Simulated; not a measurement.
**TiZnSe3 (model cell, started as cubic perovskite with Ti in the octahedra): phonon inputs changed**

Wanted: the effect of changed and faulty phonon settings on TiZnSe3 (model cell, started as cubic perovskite with Ti in the octahedra).

Calculated with an electronic-structure code; DFT PBE, scalar-relativistic, plane waves, PAW; PAW set soft_1.

The structure was built from a prototype and need not be the compound's stable phase.

## Step 1: Set-up

The structure is cubic, space group Pm-3m (No. 221). The conventional cell has a = 4.956 Å, b = 4.956 Å, c = 4.956 Å, α = 90.00°, β = 90.00°, γ = 90.00°. Zn has 12 Se at 3.50 Å nearest. Nearest to Ti lie 6 Se at 2.48 Å. Se has 2 Ti at 2.48 Å nearest. Farther neighbours and most contacts between anions are not listed.

Coordinates:

```cif
data_structure
_symmetry_space_group_name_H-M 'Pm-3m'
_symmetry_Int_Tables_number 221
_cell_length_a 4.9564
_cell_length_b 4.9564
_cell_length_c 4.9564
_cell_angle_alpha 90.000
_cell_angle_beta 90.000
_cell_angle_gamma 90.000
_cell_volume 121.76
loop_
_atom_site_label
_atom_site_type_symbol
_atom_site_symmetry_multiplicity
_atom_site_Wyckoff_symbol
_atom_site_fract_x
_atom_site_fract_y
_atom_site_fract_z
_atom_site_occupancy
Zn1 Zn 1 a 0.00000 0.00000 0.00000 1
Ti1 Ti 1 b 0.50000 0.50000 0.50000 1
Se1 Se 3 c 0.50000 0.50000 0.00000 1
```

## Step 2: Linear response at the zone centre

The cell comes from relaxations at this level that are not shown. The zone centre comes first: it holds the modes that light can see, as far as symmetry allows. No field response is asked, since the mesh shows no gap.

input.yaml

```yaml
crystal:
  lattice:
    - [4.9563954824, 0.0, 0.0]
    - [0.0, 4.9563954824, 0.0]
    - [0.0, 0.0, 4.9563954824]
  atoms:
    - { symbol: Zn, position: [0.0, 0.0, 0.0] }
    - { symbol: Ti, position: [0.5, 0.5, 0.5] }
    - { symbol: Se, position: [0.5, 0.5, 0.0] }
    - { symbol: Se, position: [0.5, 0.0, 0.5] }
    - { symbol: Se, position: [0.0, 0.5, 0.5] }
kpoints:
  mp_grid: { grid: [8, 8, 8] }
hamiltonian:
  xc: pbe
  pseudopotentials: { kind: paw, paw: { folder: soft_1 } }
scf:
  occupations: { method: methfessel_paxton, width: 0.2 }
output:
  eigenvalues: true
phonons:
  method: dfpt
```

The run is started by

```
$ dft run input.yaml --threads 4 --pin off --max-ram 16384MiB --backend cpu --events-out ev --progress --plain --runs-dir out
```

Numbers of over 12 decimals in the logs are rounded to 6 here.

Log:

```text
zone centre: on kpoints.mp_grid the ground state, and the responses unless they are solved on pairs of k-points, stand on 125 of the mesh's 512 k-points, reduced under 8 symmetry operations, with k and −k counted as one. Each operation leaves every solved displacement unchanged or reverses it
Engine: dft, aarch64-unknown-linux-gnu
Pseudopotentials: kind: paw
Pseudopotential: Zn, paw, valence charge 12, recommended cutoff 420 eV (normal), soft_1/Zn.paw
Pseudopotential: Ti, paw, valence charge 12, recommended cutoff 420 eV (normal), soft_1/Ti.paw
Pseudopotential: Se, paw, valence charge 16, recommended cutoff 420 eV (normal), soft_1/Se.paw
Functional definition: PBE
  parameter kappa = 0.804
  parameter beta = 0.066725
  exchange = pbe_x(kappa = kappa, mu = beta*pi^2/3)
  correlation = pbe_c(beta = beta)
Crystal: 5 atoms, lattice volume = 121.758 Å³
Basis set: ecut = 420 eV, 2373 PW (Γ), exchange–correlation on 72×72×72 points (8 copies of the dense FFT grid, shifted against one another)
Bands: 44, of which v1, the nominal top of the filled ones, is band 36 counted from 1 (35 counted from 0)
Symmetry: 48 space group operations
k-points: 125 of 512 (irreducible under 8 space group operations)
Non-local potential: Zn, projectors of the file, l = 0: 2, l = 1: 2, l = 2: 3, l = 3: 1
Non-local potential: Ti, projectors of the file, l = 0: 3, l = 1: 2, l = 2: 3, l = 3: 1
Non-local potential: Se, projectors of the file, l = 0: 2, l = 1: 2, l = 2: 3, l = 3: 1
PAW form: soft (Blöchl's): semilocal exchange-correlation on the pseudo side does not see the compensation charge
PAW one-centre angular grid: Zn, 590 points (default); XC on 64 Gauss nodes
PAW one-centre angular grid: Ti, 590 points (default); XC on 64 Gauss nodes
PAW one-centre angular grid: Se, 590 points (default); XC on 64 Gauss nodes
Initial density: superposition of atomic densities (chi_scale 0.1, normalization cell, long waves kept (reshape's long-wave potential 0.00 eV rms))
Initial wavefunctions: pseudopotential atomic-orbital guess
Functional: x = pbe(κ = 0.804, μ = 0.219515), c = pbe(β = 0.066725)
SCF iter   1: F=—  HF=-22231.935849 eV  |F-HF|=—  |Δ(HF+E_count)|=         —  Δρ=1.76e-1  dr2=7.24e1  ethr=3.10e-3  ⟨swp⟩=6.0  Hψ=19416  notcnv=0
preconditioner: auto → LDOS  [metal: Δε(μ)=0.051 eV  Ē_g=7.949 eV  σ=0.200 eV  W_gap=0.21  n_scr=26 (ndim 8)  ℏωp=19.6 eV  f_vac=0.011  D(μ)=4.63/eV (n_scr^D=32)  β→1.0]
SCF iter   2: F=—  HF=-22228.384796 eV  |F-HF|=—  |Δ(HF+E_count)|=    3.55e0  S|Δr|=    0.00e0  Δρ=7.20e-2  dr2=4.29e0  ethr=3.10e-3  ⟨swp⟩=3.0  Hψ=11711  notcnv=0  defer=73
SCF iter   3: F=—  HF=-22227.731613 eV  |F-HF|=—  |Δ(HF+E_count)|=   6.53e-1  S|Δr|=    0.00e0  Δρ=4.41e-2  dr2=2.46e0  ethr=3.10e-3  ⟨swp⟩=3.1  Hψ=10593  notcnv=0  defer=271
SCF iter   4: F=—  HF=-22227.177096 eV  |F-HF|=—  |Δ(HF+E_count)|=   5.55e-1  S|Δr|=    0.00e0  Δρ=1.25e-2  dr2=3.16e-1  ethr=3.10e-3  ⟨swp⟩=2.0  Hψ=8965  notcnv=0  defer=285
SCF iter   5: F=—  HF=-22227.141301 eV  |F-HF|=—  |Δ(HF+E_count)|=   3.58e-2  S|Δr|=    0.00e0  Δρ=1.93e-3  dr2=8.38e-3  ethr=4.39e-4  ⟨swp⟩=2.0  Hψ=7060  notcnv=0  defer=269
SCF iter   6: F=—  HF=-22227.140866 eV  |F-HF|=—  |Δ(HF+E_count)|=   4.34e-4  S|Δr|=    0.00e0  Δρ=5.47e-4  dr2=2.49e-4  ethr=1.16e-5  ⟨swp⟩=2.5  Hψ=8759  notcnv=0  defer=269
SCF iter   7: F=—  HF=-22227.140845 eV  |F-HF|=—  |Δ(HF+E_count)|=   2.18e-5  S|Δr|=    0.00e0  Δρ=1.70e-4  dr2=5.70e-5  ethr=3.46e-7  ⟨swp⟩=2.0  Hψ=9608  notcnv=0  defer=269
SCF iter   8: F=—  HF=-22227.140832 eV  |F-HF|=—  |Δ(HF+E_count)|=   1.22e-5  S|Δr|=    0.00e0  Δρ=5.09e-5  dr2=5.32e-6  ethr=7.91e-8  ⟨swp⟩=2.0  Hψ=9601  notcnv=0  defer=269
SCF iter   9: F=—  HF=-22227.140831 eV  |F-HF|=—  |Δ(HF+E_count)|=   1.24e-6  S|Δr|=    0.00e0  Δρ=1.08e-5  dr2=2.93e-7  ethr=7.40e-9  ⟨swp⟩=1.6  Hψ=5350  notcnv=0  defer=269
SCF iter  10: F=—  HF=-22227.140831 eV  |F-HF|=—  |Δ(HF+E_count)|=   9.81e-9  S|Δr|=    0.00e0  Δρ=2.87e-6  dr2=1.41e-8  ethr=4.07e-10  ⟨swp⟩=2.0  Hψ=6177  notcnv=0  defer=269
SCF iter  11: F=—  HF=-22227.140831 eV  |F-HF|=—  |Δ(HF+E_count)|=   2.72e-9  S|Δr|=    0.00e0  Δρ=8.38e-7  dr2=1.21e-9  ethr=1.95e-11  ⟨swp⟩=2.0  Hψ=6916  notcnv=0  defer=269
SCF iter  12: F=—  HF=-22227.140831 eV  |F-HF|=—  |Δ(HF+E_count)|=  1.31e-10  S|Δr|=    0.00e0  Δρ=2.16e-7  dr2=7.74e-11  ethr=1.68e-12  ⟨swp⟩=2.0  Hψ=7276  notcnv=0  defer=269
SCF iter  13: F=-22227.140831 eV  HF=-22227.140831 eV  |F-HF|=0.00e0  |Δ(HF+E_count)|=  7.28e-12  S|Δr|=    0.00e0  Δρ=2.53e-8  dr2=9.39e-13  ethr=1.00e-12  ⟨swp⟩=10.6  Hψ=26417  notcnv=0
SCF 1 converged in 13 iterations: F = -22227.140831 eV  dr2 = 9.39e-13
  greatest PAW one-centre occupation: 1.000 electrons in one spin orbital (limit 2), on the Se atom at site 3 (counted from 0), in its partial waves of l = 2
DFPT response loops at Γ: preconditioner auto → Kerker (q_TF=auto, 2.500 Å⁻¹) (partly filled bands, converged f_vac=0.022); β = 1.00, the filter's whole step (`scf.mixing.beta` (0.50) is not read by the response loops under this deck's `scf.mixing.preconditioner`; to damp them name `kerker` or `kerker_dos`, under which they read `scf.mixing.beta`, and type it under 1.00, their step now; both keys bind the ground state too); Broyden in place of MSR1
SCF converged after 13 iterations
Stability not checked: this state was not tested for a lower state beside it, because cold or Methfessel-Paxton smearing, or corrected tetrahedra, fill the levels in a way that the test cannot read (fill_not_monotonic; see scf.lower_state_search)
Free energy (F): -22227.140831 eV
Harris-Foulkes:  -22227.140831 eV  (|F-HF|=0.00e0)
Internal energy: -22227.149335 eV  (E = F + TS)
E sigma→0 (E₀):  -22227.142957 eV
Entropy (-TS):   0.008504 eV (1.701 meV/atom)
Fermi energy:    6.944286 eV
--- Per-component energies (eV) ---
  E_band       = -1409.760446
  E_kinetic    = 754.135551
  E_local      = -11439.684366  (includes V_loc(G=0)·N_el)
  E_nonlocal   = -181.079094
  E_hartree    = 5538.714021
  E_xc         = -446.247862
  E_vxc        = -462.621076  (∫ρ·V_xc dr)
  E_paw        = -9330.036525  (= ΣΔE_a)
  E_vpaw       = -1157.938007  (= ΣTr[D̂ρ^β])
  E_aug_tail   = -0.001493  (compensation charges beyond the density's cutoff)
  E_ewald      = -7122.949566
  E_smearing   = 0.008504  (= −TS)
  E_closure    = 0.000000  (closes the sum)
  Σ components = -22227.140831   (vs F -22227.140831, Δ=0.00e0)
--- Band table (eV; the first three rows and the last of 125) ---
  k-point 0: bands = [... 32 lower, 6.2209, 6.2209, 6.8977, 6.8977, 6.8977, 7.1940, 7.1940, 7.1940, ... 4 higher]
  k-point 1: bands = [... 32 lower, 5.9228, 6.1428, 6.6703, 6.7259, 6.7259, 7.1982, 7.6822, 7.6822, ... 4 higher]
  k-point 2: bands = [... 32 lower, 5.3499, 5.9681, 6.7213, 6.7213, 6.9674, 7.2086, 8.2763, 8.2763, ... 4 higher]
  k-point 124: bands = [... 32 lower, 3.7473, 5.2714, 7.7060, 7.7060, 7.7060, 8.7582, 8.7582, 8.7582, ... 4 higher]
--- Phonons (Γ-DFPT): 4 representative perturbations + reference, on 125 of 512 k-points (Σ response iterations 13) ---
  k mesh reduced under 8 symmetry operations, with k and −k counted as one. Each operation leaves every solved displacement unchanged or reverses it
  ASR residual: 2.209e-5 → 0.000e0 eV/Å²; symmetrization residual: 1.684e-5 eV/Å²
  ASR residual per site (eV/Å²): 2.28e-6 1.90e-5 2.21e-5 2.21e-5 2.21e-5
  Γ frequencies (cm⁻¹): -143.82 -143.82 -143.82 -76.84 -76.84 -76.84 -60.41 -60.41 -60.41 0.00 0.00 0.00 194.58 194.58 194.58
  non-analytic LO–TO correction: not included (Born effective charges unavailable; polar crystals: no LO–TO splitting at Γ)
```

Wall time 1.8 min (4 threads of Arm Neoverse V1, shared host); peak memory 2.4 GiB.

This step gave:

| Property | Result |
| --- | --- |
| volume per atom | 24.35 Å³ |
| gap on the k-mesh | 0 eV |
| sum-rule residual before enforcement | 2.21e-5 eV/Å² |
| point group | m-3m |
| highest optical mode at the zone centre (no LO-TO term) | 194.6 cm⁻¹ |
| lowest optical zone-centre mode | -143.8 cm⁻¹ |

Patterns of degenerate modes are one choice out of their space. Modes at Γ, with each element's share of the kinetic energy (negative means imaginary):

| mode | frequency (cm⁻¹) | symmetry | Zn % | Ti % | Se % |
| --- | --- | --- | --- | --- | --- |
| 1 | -143.8 | T1u | 5 | 62 | 33 |
| 2 | -143.8 | T1u | 5 | 62 | 33 |
| 3 | -143.8 | T1u | 5 | 62 | 33 |
| 4 | -76.8 | T2u | 0 | 0 | 100 |
| 5 | -76.8 | T2u | 0 | 0 | 100 |
| 6 | -76.8 | T2u | 0 | 0 | 100 |
| 7 | -60.4 | T1u | 76 | 14 | 10 |
| 8 | -60.4 | T1u | 76 | 14 | 10 |
| 9 | -60.4 | T1u | 76 | 14 | 10 |
| 10 | 0.0 | acoustic | 19 | 14 | 68 |
| 11 | 0.0 | acoustic | 19 | 14 | 68 |
| 12 | 0.0 | acoustic | 19 | 14 | 68 |
| 13 | 194.6 | T1u | 0 | 11 | 89 |
| 14 | 194.6 | T1u | 0 | 11 | 89 |
| 15 | 194.6 | T1u | 0 | 11 | 89 |

Displacements in mode 3 (-143.8 cm⁻¹), the largest set to 1:
```
Zn1  0.00  0.00  0.24
Ti2  0.00 -0.02  1.00
Se3  0.00  0.01  0.01
Se4  0.00  0.00 -0.41
Se5  0.00  0.01 -0.41
```

Displacements in mode 7 (-60.4 cm⁻¹), the largest set to 1:
```
Zn1 -0.20  1.00  0.60
Ti2  0.10 -0.49 -0.30
Se3  0.03 -0.13 -0.17
Se4  0.03 -0.27 -0.08
Se5  0.06 -0.13 -0.08
```

Before it was imposed, the acoustic sum rule was missed by 2.2e-5 eV/Å². Small misses are needed for a sound result but don't prove that mesh and cutoff are converged. The lowest optical mode is imaginary, 143.8i cm⁻¹, so the energy falls along it.

## Step 3: Phonons on a q mesh

Stability and thermal properties need the whole zone. Linear response on a 2×2×2 q mesh gives force constants as far as a supercell of that size would.

input.yaml: that of step 2 with these lines changed.

```diff
@@ -22 +22,8 @@
   method: dfpt
+  qmesh: [2, 2, 2]
+  temperatures: { t_max: 1000, t_step: 50 }
+  qpath:
+    path:
+      - [[0.0, 0.0, 0.0], [0.0, 0.5, 0.0], [0.5, 0.5, 0.0], [0.0, 0.0, 0.0], [0.5, 0.5, 0.5], [0.0, 0.5, 0.0]]
+      - [[0.5, 0.5, 0.5], [0.5, 0.5, 0.0]]
+    npoints: 10
```

Log:

```text
[...]
Crystal: 5 atoms, lattice volume = 121.758 Å³
Basis set: ecut = 420 eV, 2373 PW (Γ), exchange–correlation on 72×72×72 points (8 copies of the dense FFT grid, shifted against one another)
Bands: 44, of which v1, the nominal top of the filled ones, is band 36 counted from 1 (35 counted from 0)
Symmetry: 48 space group operations
k-points: 35 of 512
[...]
SCF iter   1: F=—  HF=-22231.935844 eV  |F-HF|=—  |Δ(HF+E_count)|=         —  Δρ=1.76e-1  dr2=7.24e1  ethr=3.10e-3  ⟨swp⟩=5.9  Hψ=5405  notcnv=0
[...]
SCF iter  13: F=-22227.140831 eV  HF=-22227.140831 eV  |F-HF|=0.00e0  |Δ(HF+E_count)|=  3.64e-12  S|Δr|=    0.00e0  Δρ=2.53e-8  dr2=9.39e-13  ethr=1.00e-12  ⟨swp⟩=10.5  Hψ=7377  notcnv=0
SCF 1 converged in 13 iterations: F = -22227.140831 eV  dr2 = 9.39e-13
[...]
iter 1 solved again at ethr=8.78e-8 eV; its pass at ethr=3.10e-3 eV (dr2=6.32e-5 eV) is discarded
SCF iter   1: F=—  HF=-22227.140833 eV  |F-HF|=—  |Δ(HF+E_count)|=         —  Δρ=2.98e-7  dr2=1.69e-10  ethr=8.78e-8  ⟨swp⟩=3.0  Hψ=9462  notcnv=0
eigensolver tolerance schedule: the retry pair's looser diagonalisation over-reported the residual by 374626.69 of it (diagonalisation noise at an unbounded share of the residual, at the tolerance the schedule requests for it); recorded, not acted on — ethr = c·dr2/N_el stays at c = 1.0e-1
[...]
SCF iter   2: F=—  HF=-22227.140831 eV  |F-HF|=—  |Δ(HF+E_count)|=   1.53e-6  S|Δr|=    0.00e0  Δρ=4.26e-7  dr2=2.15e-10  ethr=1.00e-12  ⟨swp⟩=3.2  Hψ=3933  notcnv=0
[...]
SCF iter   5: F=-22227.140831 eV  HF=-22227.140831 eV  |F-HF|=1.09e-11  |Δ(HF+E_count)|=  7.28e-12  S|Δr|=    0.00e0  Δρ=7.04e-8  dr2=9.39e-12  ethr=1.00e-12  ⟨swp⟩=2.1  Hψ=3588  notcnv=0
SCF 2 converged in 5 iterations: F = -22227.140831 eV  dr2 = 9.39e-12
[...]
phonons: the bands overlap, so this run is a metal and interpolates without the dipole-dipole term. If the crystal is really an insulator or semiconductor, its LO-TO splitting is missing
NSCF: frozen V_eff on 35 k-points
[...]
DFPT response loops at q = (0, 0, 0) (fractional): preconditioner auto → Kerker (q_TF=auto, 2.500 Å⁻¹) (partly filled bands, converged f_vac=0.022); β = 1.00, the filter's whole step (`scf.mixing.beta` (0.50) is not read by the response loops under this deck's `scf.mixing.preconditioner`; to damp them name `kerker` or `kerker_dos`, under which they read `scf.mixing.beta`, and type it under 1.00, their step now; both keys bind the ground state too); Broyden in place of MSR1
[...]
SCF converged after 13 iterations
[...]
Free energy (F): -22227.140831 eV
[...]
Internal energy: -22227.149335 eV  (E = F + TS)
E sigma→0 (E₀):  -22227.142957 eV
Entropy (-TS):   0.008504 eV (1.701 meV/atom)
Fermi energy:    6.944286 eV
[...]
--- Band table (eV; the first three rows and the last of 35) ---
  k-point 0: bands = [... 32 lower, 6.2209, 6.2209, 6.8977, 6.8977, 6.8977, 7.1940, 7.1940, 7.1940, ... 4 higher]
  k-point 1: bands = [... 32 lower, 5.9228, 6.1428, 6.6703, 6.7259, 6.7259, 7.1982, 7.6822, 7.6822, ... 4 higher]
  k-point 2: bands = [... 32 lower, 5.3499, 5.9681, 6.7213, 6.7213, 6.9674, 7.2086, 8.2763, 8.2763, ... 4 higher]
  k-point 34: bands = [... 32 lower, 3.7473, 5.2714, 7.7060, 7.7060, 7.7060, 8.7582, 8.7582, 8.7582, ... 4 higher]
--- Phonons (Γ-DFPT): 4 representative perturbations + reference (Σ response iterations 13) ---
  ASR residual: 2.326e-5 → 0.000e0 eV/Å²; symmetrization residual: 1.623e-5 eV/Å²
  ASR residual per site (eV/Å²): 4.73e-6 1.45e-5 2.33e-5 2.33e-5 2.33e-5
[...]
--- Phonons (arbitrary-q DFPT): 4 irreducible q on the 2×2×2 mesh ---
  q = [0.0000, 0.0000, 0.0000] (star 1, of the zone-centre solve; hermiticity 4.23e-6, symmetrization 5.53e-12): -143.82 -143.82 -143.82 -76.84 -76.84 -76.84 -60.41 -60.41 -60.41 0.00 0.00 0.00 194.58 194.58 194.58
  q = [0.0000, 0.0000, -0.5000] (star 3, 9 solved perturbations in 975 linear systems a pass and spin channel, the states on 125 of 512 k-point pairs; hermiticity 2.19e-6, symmetrization 5.07e-12): -105.39 -105.39 -84.93 -64.97 -64.97 -57.70 -35.39 -35.39 -14.20 42.49 42.49 204.43 204.43 205.10 213.71
[...]
sum rule: each row above includes the acoustic sum rule's correction from the zone centre's row sums; it moved no ω² by more than (0.29 cm⁻¹)²
  mesh force constants: q→R imaginary residual 3.55e-18; ASR residual 2.326e-5 → 0.000e0 eV/Å²; symmetrization residual 1.243e-14 eV/Å²
  interpolated dispersion: 62 rows × 15 modes
  density of states and harmonic sums: on the 14×14×14 q-mesh, interpolated from the force constants of a 2×2×2 supercell (no non-analytic term)
  largest difference from the sums on the solved wave vectors: F 2.56e-1 eV, S 3.54e-4 and C_V 1.01e-4 eV/K
  zero-point energy: 0.068135 eV/cell   skipped modes (ω ≤ 0): 870, of them read as no rigid motion or as one in doubt: 867 (7.101e0 modes/cell left out, lowest -143.82 cm⁻¹)   left out of the sums: 4.73e-1 of the cell's modes: C_V's classical limit lies that fraction below 3 k_B per atom; for a crystal, a wire or a layer, F and S can be off by more, and a phonons.interpolated_qmesh denser along its periods is the remedy for the sampling
```

Run time: 8.1 min. Hardware: 4 threads; peak memory 1.9 GiB; 32 min of CPU time.

This step gave:

```
sum-rule residual before enforcement                    : 2.33e-5 eV/Å²
lowest frequency on the path                            : -143.8 cm⁻¹
highest frequency on the path or at a solved wavevector : 251.7 cm⁻¹
lowest mode on the q mesh (acoustic modes at Γ apart)   : -143.8 cm⁻¹
```

Frequencies (cm⁻¹) solved at each irreducible wavevector; negative means imaginary. Frequencies by wavevector, by row:

| q in reciprocal lattice units | star | mode 1 | mode 2 | mode 3 | mode 4 | mode 13 | mode 14 | mode 15 |
| --- | --- | --- | --- | --- | --- | --- | --- | --- |
| 0 0 0 | 1 | -143.8 | -143.8 | -143.8 | -76.8 | 194.6 | 194.6 | 194.6 |
| 0 0 -0.5 | 3 | -105.4 | -105.4 | -84.9 | -65 | 204.4 | 205.1 | 213.7 |
| 0 -0.5 -0.5 | 3 | -108 | -80.5 | -80.5 | -67.5 | 196.2 | 222.2 | 232.1 |
| -0.5 -0.5 -0.5 | 1 | -113.6 | -113.6 | -113.6 | -60.9 | 198.4 | 198.4 | 251.7 |

Symmetry leaves 4 wavevectors to solve. The lowest mode among them, the acoustic zeros apart, lies at Γ and is imaginary, 143.8i cm⁻¹, so the energy falls along it.

## Step 4: Test: Raman by displacements

The change under test: Raman by displacements. Against the base run the input also has a cap on SCF iterations.

This step: DFT PBE, scalar-relativistic, plane waves, PAW.

input.yaml, the sections that differ from step 3:

```yaml
scf:
  occupations: { method: methfessel_paxton, width: 0.2 }
  max_iter: 90
phonons:
  method: fd
  supercell: [1, 1, 1]
  raman: true
# crystal, kpoints, hamiltonian, output: as in step 3
```

Log:

```text
Error: invalid value for `phonons.raman`: set with method: fd — Raman tensors are formed of the response to a field inside a basis, which finite displacements do not solve; remove raman or use method: dfpt
```

Elapsed: 0.03 s, on 4 threads; peak memory 0.03 GiB.

The input was rejected at the start.

The program's message: “Error: invalid value for `phonons.raman`: set with method: fd — Raman tensors are formed of the response to a field inside a basis, which finite displacements do not solve; remove raman or use method: …”

The fault put into the input: Raman tensors asked of finite displacements.

(Continued in part 2 of 2.)

[Logs are printed without paths, hosts, clocks, repeated set-up lines and the standing remarks that a program may print on its own settings, such as how far it seeks lower states.]

[Hosts, paths, dates, database ids (printed as entryN), source tags and the programs' standing remarks are cut or masked in the printed files.]
